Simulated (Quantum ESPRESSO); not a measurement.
# Al5In3As8 (In on 38 % of the Al sites, one arrangement): unfolded bands, part 4 of 5

Aim: the bands of Al5In3As8 (In on 38 % of the Al sites, one arrangement) unfolded onto the small cell's zone, to see what the second element does to them. Spin–orbit coupling is left out of the bands unless a step names it.

Quantum ESPRESSO 7.5; DFT, LDA, plane waves, ultrasoft GBRV pseudopotentials, scalar-relativistic.

So far, gap on the k-mesh (eV): step 2 (relaxing the atoms) 0.768; step 3 (self-consistent run) 0.768.

The structure was built from a prototype and need not be the compound's stable phase.

## 4. Projected DOS and spectra (continued)

The intensity has structure finer than the step of the table below, so its rows give means over 1 eV, whole bins alone (the curve runs from -14.6 to 1.41 eV). Peaks (eV: height): Al K-beta -10.5: 56.1, -2.2: 99.9; Al L2,3 -10.9: 24.1, -5.4: 99.5; As K-beta valence -2.0: 100.0; As L3-N1 -10.5: 99.9.

Shapes are the site's partial DOS without matrix elements, which overweights lines from ligand s bands. Table of intensity by emission energy less the core level's binding energy, zero at the valence-band maximum; means over each step; values in % of the unpolarised maximum:

```
emission energy less the core level's binding energy (eV)  Al K-beta  Al L2,3  As K-beta valence  As L3-N1
                                                      -14       2.34    0.713               2.79      8.62
                                                      -13       3.22     1.06               3.20      12.6
                                                      -12       11.4     9.45               3.95      33.9
                                                      -11       40.8     22.4               5.13      80.6
                                                      -10       39.2     10.3               6.13      79.1
                                                       -9       8.09     1.19               7.69      25.7
                                                       -8       3.32    0.743               11.4      9.39
                                                       -7       3.41     1.41               20.3      5.44
                                                       -6       11.8     30.1               38.8      5.93
                                                       -5       19.9     66.1               54.0      8.65
                                                       -4       27.3     17.6               63.2      7.54
                                                       -3       77.3     14.4               84.9      6.26
                                                       -2       90.8     8.76               98.5      4.58
                                                       -1       42.0     2.57               82.5      2.55
                                                        0       8.74    0.254               47.9      1.18
```

Shapes are the site's partial DOS without matrix elements, which overweights lines from ligand s bands. Emission peaks, by row:

```
             line  energy (eV)  height (%)
        Al K-beta       -10.46       56.15
        Al K-beta       -5.312       22.33
        Al K-beta       -2.212         100
          Al L2,3       -10.86       24.14
          Al L2,3       -5.362         100
          Al L2,3       -3.062       16.78
          Al L2,3       -1.962       10.25
As K-beta valence       -1.962         100
         As L3-N1       -10.46         100
```

The spectra weight each projected shell by its atomic cross section (Dirac–Hartree–Slater) and angular factor, for unpolarised light with the analyser at 45° from the beam. Broadening, on top of any smearing of the DOS itself: a Gaussian of 0.15 eV and a Lorentzian of 0.2 eV plus 0.03 times the binding energy (full widths). Curves are cut 10 eV under the photon energy, above any shell that the free atom's threshold puts out of reach, or at the lower edge of the window: 11.2 eV at 21.2 eV, 14.6 eV at 150 eV, 14.6 eV at 1253.6 eV, 14.6 eV at 1486.7 eV and 14.6 eV at 9251.7 eV. Dipole terms alone, which is rough above 3 keV; no background, satellites or final-state effects.

How the area divides among the shells (%):

```
shell  21.2 eV  150 eV  1253.6 eV  1486.7 eV  9251.7 eV
Al 3s      1.5     4.8        1.3        1.3        1.9
Al 3p      1.9     6.4        0.4        0.3        0.1
In 4d      0.0    48.9       74.4       72.6       36.3
In 5s      0.1     1.9        1.2        1.3        6.5
In 5p      4.4     1.2        1.0        1.1        2.8
As 4s      0.2    14.8        8.1        9.0       34.1
As 4p     91.9    22.1       13.7       14.3       18.2
```

Cross sections used, in Mb an electron:

```
shell  21.2 eV  150 eV  1253.6 eV  1486.7 eV  9251.7 eV
Al 3s     0.15   0.028     5.1e-4     3.5e-4     2.9e-6
Al 3p    0.070   0.018     6.9e-5     4.0e-5     5.9e-8
In 4d        -   0.037     0.0048     0.0031     8.1e-6
In 5s   0.0079   0.016     6.7e-4     5.0e-4     1.4e-5
In 5p     0.37  0.0050     3.3e-4     2.4e-4     3.4e-6
As 4s   0.0061   0.034     0.0012     9.1e-4     2.0e-5
As 4p      1.3   0.017     7.6e-4     5.2e-4     3.5e-6
```

## 5. Unfolding onto the small cell

The bands are solved at chosen points on the fixed potential, and their plane-wave coefficients give each state's weight in the small cell's zone.

bands.in

```
&control
  calculation = 'bands'
  prefix = 'pes'
  outdir = './tmp'
  pseudo_dir = './pp'
  verbosity = 'high'
/
&system
  ibrav = 0
  nat = 16
  ntyp = 3
  ecutwfc = 40.0
  ecutrho = 200.0
  occupations = 'smearing'
  nbnd = 67
  smearing = 'fd'
  degauss = 0.00147
/
&electrons
  conv_thr = 9.6e-08
  mixing_beta = 0.5
  electron_maxstep = 120
  diago_full_acc = .true.
/
ATOMIC_SPECIES
Al 26.9815 al_lda_v1.uspp.F.UPF
In 114.8180 in_lda_v1.4.uspp.F.UPF
As 74.9216 as_lda_v1.uspp.F.UPF
CELL_PARAMETERS angstrom
 0.000000000 5.809876650 5.809876650
 5.809876650 0.000000000 5.809876650
 5.809876650 5.809876650 0.000000000
ATOMIC_POSITIONS crystal
Al 0.000532650 -0.000148300 -0.000236050
Al 0.000532650 -0.000148300 0.499851700
Al 0.001593730 0.499468760 -0.000531240
Al 0.000532650 0.499763950 0.499851700
In 0.498649120 0.001574050 -0.000111590
Al 0.499456670 0.000181110 0.500181110
In 0.498649120 0.499888410 -0.000111590
In 0.498649120 0.499888410 0.501574050
As 0.109842230 0.130149710 0.130004030
As 0.125025890 0.124991370 0.624991370
As 0.109842230 0.630004030 0.130004030
As 0.109842230 0.630004030 0.630149710
As 0.635271150 0.114601640 0.135525580
As 0.635271150 0.114601640 0.614601640
As 0.641038230 0.619653920 0.119653920
As 0.635271150 0.635525580 0.614601640
K_POINTS crystal
34
 0.00000000 0.00000000 0.00000000 1
 -0.10000000 -0.10000000 -0.10000000 1
 -0.20000000 -0.20000000 -0.20000000 1
 -0.30000000 -0.30000000 -0.30000000 1
 -0.40000000 -0.40000000 -0.40000000 1
 0.50000000 0.50000000 0.50000000 1
 ! [... 26 more points ...]
 0.12500000 0.12500000 0.25000000 1
 0.06250000 0.06250000 0.12500000 1
```

Command:

```sh
$ OMP_NUM_THREADS=1 mpirun -n 8 pw.x -nk 8 -in bands.in > bands.out
```

The log of the run:

```text
[banner, memory and clock lines left out]
Program PWSCF v.7.5 starts

          URL

     Atomic positions and unit cell read from directory:
     ./tmp/pes.save/

     Message from routine setup:
     using ibrav=0 with symmetry is DISCOURAGED, use correct ibrav instead

     G-vector sticks info

     bravais-lattice index     =            0
     lattice parameter (alat)  =      15.5268  a.u.
     unit-cell volume          =    2646.8378 (a.u.)^3
     number of atoms/cell      =           16
     number of atomic types    =            3
     number of electrons       =        94.00
     number of Kohn-Sham states=           67
     kinetic-energy cutoff     =      40.0000  Ry
     charge density cutoff     =     200.0000  Ry
     Exchange-correlation= SLA  PZ   NOGX NOGC
                           (   1   1   0   0   0   0   0)

     celldm(1)=  15.526758  celldm(2)=   0.000000  celldm(3)=   0.000000
     celldm(4)=   0.000000  celldm(5)=   0.000000  celldm(6)=   0.000000

     crystal axes: (cart. coord. in units of alat)
               a(1) = (   0.000000   0.707107   0.707107 )
               a(2) = (   0.707107   0.000000   0.707107 )
               a(3) = (   0.707107   0.707107   0.000000 )

     reciprocal axes: (cart. coord. in units 2 pi/alat)
               b(1) = ( -0.707107  0.707107  0.707107 )
               b(2) = (  0.707107 -0.707107  0.707107 )
               b(3) = (  0.707107  0.707107 -0.707107 )

     PseudoPot. # 1 for Al read from file:
     ./pp/al_lda_v1.uspp.F.UPF
     Pseudo is Ultrasoft + core correction, Zval =  3.0
     Generated by new atomic code, or converted to UPF format
     Using radial grid of  893 points,  3 beta functions with:
                l(1) =   0
                l(2) =   1
                l(3) =   2
     Q(r) pseudized with  8 coefficients,  rinner =    0.900   0.900   0.900
                                                       0.900   0.900

     PseudoPot. # 2 for In read from file:
     ./pp/in_lda_v1.4.uspp.F.UPF
     Pseudo is Ultrasoft + core correction, Zval = 13.0
     Generated by new atomic code, or converted to UPF format
     Using radial grid of  889 points,  6 beta functions with:
                l(1) =   0
                l(2) =   0
                l(3) =   1
                l(4) =   1
                l(5) =   2
                l(6) =   2
     Q(r) pseudized with  6 coefficients,  rinner =    1.400   1.400   1.400
                                                       1.400   1.400

     PseudoPot. # 3 for As read from file:
     ./pp/as_lda_v1.uspp.F.UPF
     Pseudo is Ultrasoft + core correction, Zval =  5.0
     Generated by new atomic code, or converted to UPF format
     Using radial grid of  875 points,  6 beta functions with:
                l(1) =   0
                l(2) =   0
                l(3) =   1
                l(4) =   1
                l(5) =   2
                l(6) =   2
     Q(r) pseudized with  8 coefficients,  rinner =    1.300   1.300   1.300
                                                       1.300   1.300

     atomic species   valence    mass     pseudopotential
     Al                3.00    26.98150     Al( 1.00)
     In               13.00   114.81800     In( 1.00)
     As                5.00    74.92160     As( 1.00)

      6 Sym. Ops. (no inversion) found ( 4 have fractional translation)

                                    s                        frac. trans.

      isym =  1     identity

 cryst.   s( 1) = (     1          0          0      )
                  (     0          1          0      )
                  (     0          0          1      )

 cart.    s( 1) = (  1.0000000 -0.0000000  0.0000000 )
                  ( -0.0000000  1.0000000  0.0000000 )
                  ( -0.0000000  0.0000000  1.0000000 )

      isym =  2     120 deg rotation - cart. axis [-1,1,1]

 cryst.   s( 2) = (     1         -1          0      )    f =(  0.0000000 )
                  (     0         -1          1      )       ( -0.0000000 )
                  (     0         -1          0      )       ( -0.5000000 )

 cart.    s( 2) = ( -0.0000000 -1.0000000 -0.0000000 )    f =( -0.3535534 )
                  ( -0.0000000  0.0000000  1.0000000 )       ( -0.3535534 )
                  ( -1.0000000  0.0000000  0.0000000 )       ( -0.0000000 )

      isym =  3     120 deg rotation - cart. axis [1,-1,-1]

 cryst.   s( 3) = (     1          0         -1      )    f =(  0.0000000 )
                  (     0          0         -1      )       ( -0.5000000 )
                  (     0          1         -1      )       (  0.5000000 )

 cart.    s( 3) = (  0.0000000  0.0000000 -1.0000000 )    f =( -0.0000000 )
                  ( -1.0000000  0.0000000  0.0000000 )       (  0.3535534 )
                  ( -0.0000000  1.0000000  0.0000000 )       ( -0.3535534 )

      isym =  4     inv. 180 deg rotation - cart. axis [1,1,0]

 cryst.   s( 4) = (     1          0         -1      )    f =(  0.0000000 )
                  (     0          1         -1      )       ( -0.0000000 )
                  (     0          0         -1      )       (  0.5000000 )

 cart.    s( 4) = (  0.0000000 -1.0000000  0.0000000 )    f =(  0.3535534 )
                  ( -1.0000000  0.0000000  0.0000000 )       (  0.3535534 )
                  ( -0.0000000  0.0000000  1.0000000 )       (  0.0000000 )

      isym =  5     inv. 180 deg rotation - cart. axis [1,0,1]

 cryst.   s( 5) = (     1         -1          0      )
                  (     0         -1          0      )
                  (     0         -1          1      )

 cart.    s( 5) = ( -0.0000000 -0.0000000 -1.0000000 )
                  ( -0.0000000  1.0000000  0.0000000 )
                  ( -1.0000000  0.0000000  0.0000000 )

      isym =  6     inv. 180 deg rotation - cart. axis [0,1,-1]

 cryst.   s( 6) = (     1          0          0      )    f =(  0.0000000 )
                  (     0          0          1      )       ( -0.5000000 )
                  (     0          1          0      )       ( -0.5000000 )

 cart.    s( 6) = (  1.0000000  0.0000000 -0.0000000 )    f =( -0.7071068 )
                  ( -0.0000000  0.0000000  1.0000000 )       ( -0.3535534 )
                  ( -0.0000000  1.0000000  0.0000000 )       ( -0.3535534 )

   Cartesian axes

     site n.     atom                  positions (alat units)
         1        Al     tau(   1) = (  -0.0002718   0.0002097   0.0002718  )
         2        Al     tau(   2) = (   0.3533437   0.3538252   0.0002718  )
         3        Al     tau(   3) = (   0.3528021   0.0007513   0.3543047  )
         4        Al     tau(   4) = (   0.7068350   0.3538252   0.3537631  )
         5        In     tau(   5) = (   0.0010341   0.3525193   0.3537112  )
[...]
k(   14) = (   0.0000000   0.5656854  -0.0000000), wk =   0.0588235
        k(   15) = (   0.0000000   0.7071068   0.0000000), wk =   0.0588235
        k(   16) = (  -0.0000000  -0.5656854   0.0000000), wk =   0.0588235
[...]
cryst. coord.
[...]
k(   27) = (   0.5000000   0.5000000   0.0000000), wk =   0.0588235
        k(   28) = (   0.4375000   0.4375000  -0.1250000), wk =   0.0588235
        k(   29) = (   0.3750000   0.3750000  -0.2500000), wk =   0.0588235
        k(   30) = (   0.3125000   0.3125000  -0.3750000), wk =   0.0588235
        k(   31) = (   0.2500000   0.2500000   0.5000000), wk =   0.0588235
        k(   32) = (   0.1875000   0.1875000   0.3750000), wk =   0.0588235
        k(   33) = (   0.1250000   0.1250000   0.2500000), wk =   0.0588235
        k(   34) = (   0.0625000   0.0625000   0.1250000), wk =   0.0588235

     Dense  grid:   126309 G-vectors     FFT dimensions: (  72,  72,  72)

     Smooth grid:    90249 G-vectors     FFT dimensions: (  64,  64,  64)

     Dynamical RAM for                 wfc:      11.56 MB

     Dynamical RAM for     wfc (w. buffer):      11.56 MB

     Dynamical RAM for           str. fact:       5.78 MB

     Dynamical RAM for           local pot:       0.00 MB

     Dynamical RAM for          nlocal pot:      41.93 MB

     Dynamical RAM for                qrad:       3.41 MB

     Dynamical RAM for          rho,v,vnew:      14.32 MB

     Dynamical RAM for           G-vectors:       7.92 MB

     Dynamical RAM for          h,s,v(r/c):       0.82 MB

     Dynamical RAM for          <psi|beta>:       0.25 MB

     Dynamical RAM for                 psi:      23.12 MB

     Dynamical RAM for                hpsi:      23.12 MB

     Dynamical RAM for                spsi:      23.12 MB

     Dynamical RAM for      wfcinit/wfcrot:      23.22 MB

     Dynamical RAM for           addusdens:      48.42 MB

     The potential is recalculated from file :
     ./tmp/pes.save/charge-density

     Starting wfcs are   79 randomized atomic wfcs

     Band Structure Calculation
     Davidson diagonalization with overlap

     Computing kpt #:     1  of     5 on this pool

     Computing kpt #:     2  of     5 on this pool

     Computing kpt #:     3  of     5 on this pool

     Computing kpt #:     4  of     5 on this pool

     Computing kpt #:     5  of     5 on this pool
     c_bands:  1 eigenvalues not converged

     ethr =  1.02E-10,  avg # of iterations = 72.9

     End of band structure calculation

          k = 0.0000 0.0000 0.0000 ( 11311 PWs)   bands (ev):

    -8.8587  -8.7752  -8.7752  -8.7410  -8.6678  -8.6678  -8.6578  -8.6578
    -8.6219  -8.5856  -8.5620  -8.5620  -8.5485  -8.5485  -8.5253  -6.5870
    -5.1779  -5.1665  -5.1665  -5.0897  -4.5849  -4.5849  -4.5090  -0.4506
    -0.4506  -0.4409  -0.2319  -0.2296  -0.2253  -0.2253   3.0272   3.0272
     3.0661   3.0815   3.1160   3.1160   4.2689   4.3046   4.3046   4.4494
     4.4494   4.5556   4.5556   4.5973   5.2935   5.4540   5.4540   6.2219
     6.5074   6.6449   6.6449   6.8747   6.8747   6.9672   7.0817   7.3107
     7.3107   7.6918   9.3331   9.3331   9.4000   9.8381   9.8381   9.9443
     9.9443  10.0830  10.0983

          k =-0.0707-0.0707-0.0707 ( 11323 PWs)   bands (ev):

    -8.8568  -8.7752  -8.7742  -8.7405  -8.6687  -8.6681  -8.6595  -8.6573
    -8.6226  -8.5848  -8.5624  -8.5617  -8.5495  -8.5487  -8.5264  -6.5610
    -5.2127  -5.1671  -5.1568  -5.0879  -4.6034  -4.6032  -4.5290  -0.4184
    -0.4168  -0.3823  -0.2004  -0.1888  -0.1885  -0.1487   2.9473   2.9714
     3.0039   3.0719   3.1049   3.1375   4.1120   4.1766   4.2456   4.3124
     4.3716   4.4330   4.5447   4.5645   4.9838   5.3078   5.4299   6.5737
     6.6336   6.7395   6.7675   6.9453   7.0700   7.1499   7.2348   7.4220
     7.4287   7.7960   9.3342   9.3866   9.4521   9.7996   9.8294   9.8595
    10.0165  10.0876  10.1421

          k =-0.1414-0.1414-0.1414 ( 11329 PWs)   bands (ev):

[...]
10.0525  10.1617  10.3314

          k =-0.2121-0.2121-0.2121 ( 11327 PWs)   bands (ev):

[...]
10.1021  10.2078  10.7620

          k =-0.2828-0.2828-0.2828 ( 11315 PWs)   bands (ev):

[...]
10.2656  10.4729  11.2834

          k = 0.3536 0.3536 0.3536 ( 11276 PWs)   bands (ev):

[...]
10.3880  10.7870  10.9527

          k = 0.2828 0.2828 0.2828 ( 11315 PWs)   bands (ev):

[...]
10.2656  10.4729  11.2834

          k = 0.2121 0.2121 0.2121 ( 11327 PWs)   bands (ev):

[...]
10.1021  10.2078  10.7620

          k = 0.1414 0.1414 0.1414 ( 11329 PWs)   bands (ev):

[...]
10.0525  10.1617  10.3314

          k = 0.0707 0.0707 0.0707 ( 11323 PWs)   bands (ev):

[...]
10.0165  10.0876  10.1421

          k = 0.0000 0.1414-0.0000 ( 11310 PWs)   bands (ev):

[...]
9.9564  10.0690  10.1110

          k = 0.0000 0.2828-0.0000 ( 11342 PWs)   bands (ev):

[...]
10.0136  10.1619  10.2802

          k =-0.0000 0.4243 0.0000 ( 11306 PWs)   bands (ev):

[...]
10.4238  10.4948  10.6004

          k = 0.0000 0.5657-0.0000 ( 11302 PWs)   bands (ev):

[...]
10.7804  10.7879  10.9031

          k = 0.0000 0.7071 0.0000 ( 11278 PWs)   bands (ev):

[...]
10.7763  10.8130  10.9127

          k =-0.0000-0.5657 0.0000 ( 11302 PWs)   bands (ev):

[...]
10.7804  10.7879  10.9031

          k = 0.0000-0.4243-0.0000 ( 11306 PWs)   bands (ev):

[...]
k =-0.0000-0.2828 0.0000 ( 11342 PWs)   bands (ev):

[...]
k =-0.0000-0.1414 0.0000 ( 11310 PWs)   bands (ev):

[...]
k = 0.0884 0.0000 0.0884 ( 11305 PWs)   bands (ev):

[...]
k = 0.1768 0.0000 0.1768 ( 11327 PWs)   bands (ev):

[...]
k = 0.2652 0.0000 0.2652 ( 11302 PWs)   bands (ev):

[...]
k = 0.3536 0.0000 0.3536 ( 11330 PWs)   bands (ev):

[...]
k = 0.2652 0.2652-0.7071 ( 11286 PWs)   bands (ev):

[...]
k = 0.1768 0.1768-0.7071 ( 11296 PWs)   bands (ev):

[...]
k = 0.0884 0.0884-0.7071 ( 11274 PWs)   bands (ev):

[...]
k = 0.0000 0.0000 0.7071 ( 11278 PWs)   bands (ev):

[...]
10.7763  10.8130  10.9127

          k =-0.0884-0.0884 0.7071 ( 11274 PWs)   bands (ev):

[...]
10.7283  10.7719  10.8394

          k =-0.1768-0.1768 0.7071 ( 11296 PWs)   bands (ev):

[...]
10.4550  10.7301  11.0594

          k =-0.2652-0.2652 0.7071 ( 11286 PWs)   bands (ev):

[...]
10.3685  10.6168  10.9017

          k = 0.3536 0.3536 0.0000 ( 11330 PWs)   bands (ev):

[...]
10.6524  10.8469  10.9356

          k = 0.2652 0.2652-0.0000 ( 11302 PWs)   bands (ev):

[...]
10.3133  10.5190  10.6525

          k = 0.1768 0.1768 0.0000 ( 11327 PWs)   bands (ev):

[...]
9.9695  10.2582  10.3235

          k = 0.0884 0.0884 0.0000 ( 11305 PWs)   bands (ev):

    -8.8564  -8.7752  -8.7739  -8.7404  -8.6687  -8.6683  -8.6598  -8.6572
    -8.6227  -8.5847  -8.5624  -8.5615  -8.5496  -8.5486  -8.5265  -6.5599
    -5.1965  -5.1896  -5.1543  -5.0843  -4.6149  -4.5977  -4.5259  -0.4294
    -0.4027  -0.3803  -0.2093  -0.1912  -0.1660  -0.1522   2.9045   3.0128
     3.0412   3.0514   3.0955   3.1226   4.0759   4.2041   4.2439   4.2763
     4.4092   4.4704   4.5087   4.5425   4.9966   5.2884   5.4130   6.5982
     6.6346   6.7402   6.7763   6.9754   7.0459   7.1755   7.2342   7.4074
     7.4461   7.8011   9.3070   9.3946   9.4753   9.7947   9.8224   9.8725
    10.0210  10.0530  10.1509

     XML data file, pseudopotentials, collected wavefunctions

                                        0.00s GPU  (     415 calls)
```

Wall time 2.1 min (8 MPI ranks of Intel Xeon Platinum 8559C (Emerald Rapids), shared host).

[end of part 4 of 5]

[Logs are printed without paths, hosts, clocks, repeated set-up lines and the standing remarks that a program may print on its own settings, such as how far it seeks lower states.]

[Hosts, paths, dates, database ids (printed as entryN), source tags and the programs' standing remarks are cut or masked in the printed files.]

[Maps of the electrostatic potential energy from the unnamed code leave out the sawtooth potential of an applied field or a dipole correction, so their vacuum need not be flat; work functions include it.]
